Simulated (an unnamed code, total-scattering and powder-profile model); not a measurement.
## The PDF of MnAl₂

Space group P4/mmm (no. 123), a = 2.7054 Å, c = 6.0859 Å.

| site | atom | x | y | z |
| --- | --- | --- | --- | --- |
| 1a | Mn | 0 | 0 | 0 |
| 2h | Al | 1/2 | 1/2 | 0.7206 |

A made-up structure: cell and coordinates come from a PBEsol relaxation of a made-up starting structure.

Simulated PDF in the usual small-box form: Gaussian pair peaks weighted by bi bj/⟨b⟩² (atomic numbers for X-rays), the baseline −4πρ₀r, resolution damping and a Fourier cut at Qmax. Settings: X-ray weights (bi = Z), Uiso Mn 0.0082, Al 0.0081 Å², Qmax 20 Å⁻¹, Qdamp 0.04 Å⁻¹, Qbroad 0 Å⁻¹, δ₂ 2.5 Å², r up to 20.0 Å.

Predict G(r) up to 20 Å.

| maximum (Å) | G (Å⁻²) | heaviest pairs near it |
| --- | --- | --- |
| 2.61 | 10.5 | Mn–Al 2.559 Å, 8 per Mn on average; Mn–Mn 2.705 Å, 4 per Mn on average; Al–Al 2.705 Å, 4 per Al on average |
| 3.82 | 2.0 | Al–Al 3.819 Å, 8 per Al on average; Mn–Mn 3.826 Å, 4 per Mn on average |

Weights bi bj/⟨b⟩² an atom pair: Mn–Mn 2.16, Mn–Al 1.12, Al–Al 0.58.

Further pairs under 3.3 Å, not among the heaviest above: Al–Al 2.685 Å, 1 per Al.

Maxima of clear prominence from the shortest distance on, r in Å (G in Å⁻²): 2.61 (10.5), 3.82 (2.0), 4.64 (7.3), 5.39 (-1.8), 6.07 (9.4), 6.65 (0.2), 7.14 (5.1), 8.11 (8.8), 8.57 (3.5), 8.95 (1.4), 9.73 (5.0), 10.48 (9.1), 11.21 (2.4), 12.42 (6.7), 12.94 (2.3), 13.56 (4.4), 14.05 (0.9), 14.91 (4.1), 15.57 (3.8), 16.00 (1.0), 16.51 (0.6), 16.88 (1.3), 17.27 (2.6), 18.21 (7.6), 19.21 (4.1).

Cost of the run (unnamed code, cell relaxation, PBEsol, spin-polarised, MnAl2, 3 atoms, k-mesh 9×9×5, cutoff 420 eV): 8.5 s of wall time on 4 threads of Arm Neoverse V1, shared host.

[A formula made up here can match a known compound.]
